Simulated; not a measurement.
# Simulated STM of W(110)-(2x1)-Pb surface alloy, part 3 of 4

Aim: Tersoff-Hamann images and vacuum spectra of W(110)-(2x1)-Pb surface alloy.

Plane-wave DFT, PBE-D3(BJ), built-in PAW (the session's first sound run).

So far, work function, upper face (eV): step 2 (relaxation) 3.69; step 3 (band densities for the images) 3.70.

## 4. Another functional: hamiltonian.xc = "rpbe"

This step: plane-wave DFT, RPBE, built-in PAW; Tersoff-Hamann images, but for the change named below.

The geometry is kept and the functional is RPBE; other changes against the main runs: but for the change named below files and no dispersion term, which doesn't act on the electrons.

Contents of input.yaml:

```yaml
crystal:
  lattice:
    - [5.4732805519, 0.0, 0.0]
    - [0.9122134253, 2.5801291957, 0.0]
    - [0.0, 0.0, 24.0033722856]
  atoms:
    - { symbol: W, position: [0.0, 0.0, 0.354116909] }
    - { symbol: W, position: [0.5, 0.0, 0.354116909] }
    - { symbol: W, position: [0.25, 0.5, 0.4472062217] }
    - { symbol: W, position: [0.75, 0.5, 0.4472062217] }
    - { symbol: W, position: [-0.0041432683, -0.0031834093, 0.5408359313] }
    - { symbol: W, position: [0.5041432683, 0.0031834093, 0.5408359313] }
    - { symbol: W, position: [0.25, 0.5, 0.6270142189] }
    - { symbol: Pb, position: [0.75, 0.5, 0.6619020477] }
kpoints:
  mp_grid: { grid: [12, 24, 1] }
hamiltonian:
  xc: rpbe
scf:
  occupations: { method: fermi_dirac, width: 0.05 }
  convergence: { dr2_threshold: 1.0e-09 }
  n_extra_bands: 18
efield:
  axis: 3
  dipole_correction: true
  ramp_position: 0.97
  ramp_width: 0.06
output:
  band_densities: [{ e_range: [-0.7, 0] }, { e_range: [0, 0.7] }]
  write_potential: true
  write_density: true
  volumetric_format: npy
```

The run is started by

```bash
$ dft run input.yaml --threads 4 --pin off --max-ram 6144MiB --backend cpu --events-out ev --progress --plain --runs-dir out
```

Numbers of over 12 decimals in the logs are rounded to 6 here.

What it wrote:

```text
[...]
Crystal: 8 atoms, lattice volume = 338.970 Å³
Basis set: ecut = 420 eV, 6657 PW (Γ)
Bands: 74, of which v1, the nominal top of the filled ones, is band 56 counted from 1 (55 counted from 0)
Symmetry: 2 space group operations
[...]
k-points: 146 of 288
[...]
SCF iter   1: F=—  HF=-84698.993342 eV  |F-HF|=—  |Δ(HF+E_count)|=         —  Δρ=7.29e-3  dr2=1.71e0  ethr=1.77e-3  p=0.122 e·Å  D=6.54e-2 V/Å  ΔV_dip=-1.57 eV  dr2_dipole=5.24e-1  V_vac-E_F(+/−)=3.45/5.02 eV  ⟨swp⟩=8.6  Hψ=55101  notcnv=0  defer=205
[...]
SCF iter  11: F=-84698.920995 eV  HF=-84698.920995 eV  |F-HF|=2.91e-11  |Δ(HF+E_count)|=   2.18e-9  Δρ=2.01e-7  dr2=2.56e-10  ethr=1.00e-12  p=0.095 e·Å  D=5.05e-2 V/Å  ΔV_dip=-1.21 eV  dr2_dipole=3.30e-12  V_vac-E_F(+/−)=3.56/4.77 eV  ⟨swp⟩=11.1  Hψ=47534  notcnv=0
SCF 1 converged in 11 iterations: F = -84698.920995 eV  dr2 = 2.56e-10
[...]
SCF converged after 11 iterations
Free energy (F): -84698.920995 eV
[...]
Internal energy: -84698.874473 eV  (E = F + TS)
E sigma→0 (E₀):  -84698.897734 eV
Entropy (-TS):   -0.046523 eV (-5.815 meV/atom)
Fermi energy:    5.989685 eV
Dipole field:    D = 0.050479 V/Å  (p = 0.094560 e·Å, saw-weighted, corrected)
Work function:   Φ+ = 3.5568 eV   Φ− = 4.7684 eV
[...]
--- Band table (eV; the first three rows and the last of 146) ---
  k-point 0: bands = [... 52 lower, 4.8915, 5.2908, 5.8467, 6.0876, 6.4765, 7.4793, 7.5715, 7.6685, ... 14 higher]
  k-point 1: bands = [... 52 lower, 4.8717, 5.2199, 5.8349, 6.0036, 6.3722, 7.2398, 7.5004, 7.6851, ... 14 higher]
  k-point 2: bands = [... 52 lower, 4.8926, 5.0125, 5.7273, 5.8236, 6.1454, 6.8010, 7.2628, 7.5419, ... 14 higher]
  k-point 145: bands = [... 52 lower, 5.0887, 5.1977, 5.2448, 6.0034, 6.3387, 6.4736, 7.0511, 7.0693, ... 14 higher]
--- Band densities, each state counted as filled ---
  window                                       electrons  max residual (eV)  cut levels
  e_range: [-0.7, 0]                            3.958333             3.9e-6           0
  e_range: [0, 0.7]                             3.652778             3.3e-4           0
```

It took 76 s on 4 threads of AMD EPYC 9R14 (Zen 4), shared host; peak memory 3.6 GiB; 5 min of CPU time.

This step gave:

* energy at zero smearing: -84698.8977 eV
* work function, upper face: 3.557 eV
* work function, lower face: 4.768 eV
* dipole along the normal: 0.09456 e·Å
* decay constant at -0.7 V: 1.071 Å⁻¹
* decay constant at +0.7 V: 1.000 Å⁻¹
* step between the vacuum levels: -1.212 eV

Tip height over the top atom over a1 and a2. Constant current at the density 1.983e-04 e/Å^3, sample bias -0.7 V.

Ten even steps from '0' (2.95 Å) to '9' (3.06 Å):
```
34689998643100000001
35689998653100000012
35689998653210000012
35689998753210000012
35789998753210000112
45789998753211001112
45789998754211111122
45789998754211111123
45789998754321111123
46789998764321111123
45789998754321111123
45789998754321111112
45789998754221111112
35789998754211100112
35789998753211000012
35789998653210000012
35689998653210000012
35689998653210000001
34689998643100000001
34689998643100000001
```
Columns: a1 from 0 to 0.95; rows upwards: a2 from 0 to 0.95.

Tip height over the top atom over a1 and a2. Constant current at the density 2.233e-04 e/Å^3, sample bias +0.7 V.

Ten even steps from '_' (2.80 Å) to '@' (3.23 Å):
```
::________________..::--++**######**++--
::________________..::==++**######**++--
::..______________..--==**####%%##**++--
::..____________..::--++**##%%%%%%##++==
--....________....::--++**%%%%%%%%##**==
--::..............::==++##%%@@@@%%%%**++
--::............::--==**##%%@@@@@@%%##++
==::::..........::--==**##%%@@@@@@%%##++
==--::..........::--==**##%%@@@@@@%%##**
==--::..........::--==**##%%@@@@@@%%##**
==--::..........::--==**##%%@@@@@@%%##**
==--::..........::::==++##%%@@@@@@%%##**
==--::............::--++##%%@@@@@@%%##**
==::..............::--++**%%%%@@@@%%##++
--::....________....--==**##%%%%%%%%**++
--::..____________..::==++##%%%%%%##**++
--..______________..::--++**##%%####**==
::..________________::--++**######**++==
::..________________::--++**######**++--
::__________________::--++**######**++--
```
Columns: a1 from 0 to 0.95; rows upwards: a2 from 0 to 0.95.

The work function comes to 3.56 eV, -0.14 eV from the first level.

## 5. Another functional: hamiltonian.xc = "lda"

This step: plane-wave DFT, LDA, built-in PAW; Tersoff-Hamann images, but for the change named below.

The geometry is kept and the functional is LDA; other changes against the main runs: but for the change named below files and no dispersion term, which doesn't act on the electrons.

input.yaml, as its differences from that of step 4:

```diff
@@ -17,3 +17,3 @@
 hamiltonian:
-  xc: rpbe
+  xc: lda
 scf:
```

What it wrote:

```text
[...]
Crystal: 8 atoms, lattice volume = 338.970 Å³
Basis set: ecut = 420 eV, 6657 PW (Γ)
Bands: 74, of which v1, the nominal top of the filled ones, is band 56 counted from 1 (55 counted from 0)
Symmetry: 2 space group operations
[...]
k-points: 146 of 288
[...]
SCF iter   1: F=—  HF=-82505.065834 eV  |F-HF|=—  |Δ(HF+E_count)|=         —  Δρ=8.03e-3  dr2=2.18e0  ethr=1.77e-3  p=0.122 e·Å  D=6.54e-2 V/Å  ΔV_dip=-1.57 eV  dr2_dipole=7.06e-1  V_vac-E_F(+/−)=3.91/5.48 eV  ⟨swp⟩=8.6  Hψ=55455  notcnv=0  defer=154
[...]
SCF iter  11: F=-82504.971130 eV  HF=-82504.971130 eV  |F-HF|=5.82e-11  |Δ(HF+E_count)|=  5.68e-10  Δρ=1.58e-7  dr2=1.34e-10  ethr=1.00e-12  p=0.090 e·Å  D=4.78e-2 V/Å  ΔV_dip=-1.15 eV  dr2_dipole=1.99e-11  V_vac-E_F(+/−)=4.03/5.17 eV  ⟨swp⟩=12.3  Hψ=37216  notcnv=0
SCF 1 converged in 11 iterations: F = -82504.971130 eV  dr2 = 1.34e-10
[...]
SCF converged after 11 iterations
Free energy (F): -82504.971130 eV
[...]
Internal energy: -82504.923528 eV  (E = F + TS)
E sigma→0 (E₀):  -82504.947329 eV
Entropy (-TS):   -0.047603 eV (-5.950 meV/atom)
Fermi energy:    5.546168 eV
Dipole field:    D = 0.047777 V/Å  (p = 0.089500 e·Å, saw-weighted, corrected)
Work function:   Φ+ = 4.0255 eV   Φ− = 5.1724 eV
[...]
--- Band table (eV; the first three rows and the last of 146) ---
  k-point 0: bands = [... 52 lower, 4.4719, 4.9041, 5.4016, 5.7123, 6.0793, 7.0937, 7.0986, 7.1967, ... 14 higher]
  k-point 1: bands = [... 52 lower, 4.4417, 4.8376, 5.3860, 5.6222, 5.9714, 6.8560, 7.0125, 7.2041, ... 14 higher]
  k-point 2: bands = [... 52 lower, 4.4542, 4.6228, 5.3076, 5.4071, 5.7365, 6.3763, 6.7805, 7.0647, ... 14 higher]
  k-point 145: bands = [... 52 lower, 4.6712, 4.7789, 4.8069, 5.5463, 5.8795, 6.0042, 6.5822, 6.6396, ... 14 higher]
--- Band densities, each state counted as filled ---
  window                                       electrons  max residual (eV)  cut levels
  e_range: [-0.7, 0]                            4.048611             4.4e-6           0
  e_range: [0, 0.7]                             3.756944             3.2e-4           0
```

It took 74 s on 4 threads; peak memory 3.6 GiB; 4.9 min of CPU time.

Numbers from this step:

```
energy at zero smearing        : -82504.9473 eV
work function, upper face      : 4.026 eV
work function, lower face      : 5.172 eV
dipole along the normal        : 0.08950 e·Å
decay constant at -0.7 V       : 1.149 Å⁻¹
decay constant at +0.7 V       : 1.083 Å⁻¹
step between the vacuum levels : -1.147 eV
```

Tip height over the top atom over a1 and a2. Constant current at the density 1.809e-04 e/Å^3, sample bias -0.7 V.

Ten even steps from '_' (2.95 Å) to '@' (3.06 Å):
```
--++**%%@@@@@@%%**++--..______________..
--++**%%@@@@@@%%**++--..____________..::
--++**%%@@@@@@%%**++--..____________..::
--++##%%@@@@@@%%**++--..____________..::
--++##%%@@@@@@%%**++--..____________..::
--++##%%@@@@@@%%##++--::____________..::
==++##%%@@@@@@%%##++--::..__________..::
==++##%%@@@@@@%%##++--::..__________..::
==++##%%@@@@@@%%##++--::..__________..::
==++##%%@@@@@@%%##++==::..__________..::
--++##%%@@@@@@%%##++==::..__________..::
--++##%%@@@@@@%%##++==::..__________..::
--++##%%@@@@@@%%##++==::..__________..::
--++##%%@@@@@@%%##++--::..____________::
--++**%%@@@@@@%%##++--::..____________..
--++**%%@@@@@@%%##++--::..____________..
--++**%%@@@@@@%%**++--::..____________..
--++**%%@@@@@@%%**++--::..____________..
--++**%%@@@@@@%%**++--..______________..
--++**%%@@@@@@%%**++--..______________..
```
Columns: a1 from 0 to 0.95; rows upwards: a2 from 0 to 0.95.

Tip height over the top atom over a1 and a2. Constant current at the density 2.021e-04 e/Å^3, sample bias +0.7 V.

Ten even steps from '0' (2.80 Å) to '9' (3.21 Å):
```
21000000012457787654
21000000012467887754
21000000013467888754
31000000123567888764
32100000123578898764
32111111124578999865
32111111124578999875
42111111234678999875
43211111234678999876
43211111234678999876
43211111234678999876
43211111124578999876
42111111123578999875
42111111123568999875
32100000123467898875
32100000013467888765
31000000012457888764
21000000012457788764
21000000012456787754
21000000012456787654
```
Columns: a1 from 0 to 0.95; rows upwards: a2 from 0 to 0.95.

The work function comes to 4.03 eV, +0.32 eV from the first level.

## 6. The same run with other settings

This step: plane-wave DFT, PBE-D3(BJ), built-in PAW; Tersoff-Hamann images.

A run with a changed input: it repeats the earlier run that gave the images with kpoints.mp_grid.grid from [12, 24, 1] to [3, 6, 1]; its output block differs too.

input.yaml, as its differences from that of step 5:

```diff
@@ -15,5 +15,6 @@
 kpoints:
-  mp_grid: { grid: [12, 24, 1] }
+  mp_grid: { grid: [3, 6, 1] }
 hamiltonian:
-  xc: lda
+  xc: pbe
+  dispersion: d3bj
 scf:
```

What it wrote:

```text
[...]
Crystal: 8 atoms, lattice volume = 338.970 Å³
Basis set: ecut = 420 eV, 6657 PW (Γ)
Bands: 74, of which v1, the nominal top of the filled ones, is band 56 counted from 1 (55 counted from 0)
Symmetry: 2 space group operations
[...]
k-points: 10 of 18
[...]
SCF iter   1: F=—  HF=-84598.435390 eV  |F-HF|=—  |Δ(HF+E_count)|=         —  Δρ=7.53e-3  dr2=2.24e0  ethr=1.77e-3  p=0.122 e·Å  D=6.54e-2 V/Å  ΔV_dip=-1.57 eV  dr2_dipole=7.25e-1  V_vac-E_F(+/−)=3.54/5.11 eV  ⟨swp⟩=8.6  Hψ=3730  notcnv=0  defer=11
[...]
SCF iter  11: F=-84598.350032 eV  HF=-84598.350032 eV  |F-HF|=3.35e-10  |Δ(HF+E_count)|=  4.07e-10  Δρ=2.30e-7  dr2=5.95e-10  ethr=1.00e-12  p=0.092 e·Å  D=4.90e-2 V/Å  ΔV_dip=-1.18 eV  dr2_dipole=7.97e-12  V_vac-E_F(+/−)=3.66/4.84 eV  ⟨swp⟩=14.3  Hψ=2989  notcnv=0
SCF 1 converged in 11 iterations: F = -84598.350032 eV  dr2 = 5.95e-10
[...]
SCF converged after 11 iterations
Free energy (F): -84598.350032 eV
[...]
Internal energy: -84598.285638 eV  (E = F + TS)
E sigma→0 (E₀):  -84598.317835 eV
Entropy (-TS):   -0.064394 eV (-8.049 meV/atom)
Fermi energy:    5.904700 eV
Dipole field:    D = 0.048989 V/Å  (p = 0.091770 e·Å, saw-weighted, corrected)
Work function:   Φ+ = 3.6594 eV   Φ− = 4.8353 eV
[...]
--- Band table (eV; the first three rows and the last of 10) ---
  k-point 0: bands = [... 52 lower, 4.8150, 5.2230, 5.7665, 5.9868, 6.3893, 7.4135, 7.4858, 7.5792, ... 14 higher]
  k-point 1: bands = [... 52 lower, 4.3772, 4.9269, 4.9889, 5.1653, 5.7668, 6.4829, 6.5912, 6.9349, ... 14 higher]
  k-point 2: bands = [... 52 lower, 5.0161, 5.1031, 5.8866, 6.0813, 6.2616, 6.9932, 7.5632, 7.5839, ... 14 higher]
  k-point 9: bands = [... 52 lower, 4.4130, 4.5225, 4.6960, 5.3298, 5.8649, 6.2135, 6.3399, 6.5018, ... 14 higher]
--- Band densities, each state counted as filled ---
  window                                       electrons  max residual (eV)  cut levels
  e_range: [-0.7, 0]                            4.111111             5.0e-6           0
  e_range: [0, 0.7]                             3.777778             3.5e-4           0
```

Wall time 5.5 s (4 threads); peak memory 0.98 GiB; 21 s of CPU time.

| quantity | this run | earlier run | difference |
| --- | --- | --- | --- |
| work function, upper face (eV) | 3.659 | 3.701 | -0.042 |
| work function, lower face (eV) | 4.835 | 4.904 | -0.069 |
| dipole along the normal (e·Å) | 0.09177 | 0.09388 | -0.0021 |
| decay constant at -0.7 V (Å⁻¹) | 1.119 | 1.099 | 0.020 |
| corrugation at -0.7 V, setpoint from 3 Å (Å) | 0.07183 | 0.1237 | -0.052 |
| decay constant at +0.7 V (Å⁻¹) | 1.010 | 1.028 | -0.018 |
| corrugation at +0.7 V, setpoint from 3 Å (Å) | 0.4156 | 0.4430 | -0.027 |

What moves beyond 0.01 in its unit (for the dipole 0.5 % and 5e-5 e·Å, for corrugations under 0.1 Å a tenth of their size): work function, lower face (-0.069 eV), corrugation at -0.7 V, setpoint from 3 Å (-0.0519 Å), dipole along the normal (-0.00211 e·Å), work function, upper face (-0.042 eV) and corrugation at +0.7 V, setpoint from 3 Å (-0.0274 Å), among others.

The change shows in the results, which are not taken further.

(Part 3 of 4 ends here.)

[Logs are printed without paths, hosts, clocks, repeated set-up lines and the standing remarks that a program may print on its own settings, such as how far it seeks lower states.]

[Hosts, paths, dates, database ids (printed as entryN), source tags and the programs' standing remarks are cut or masked in the printed files.]
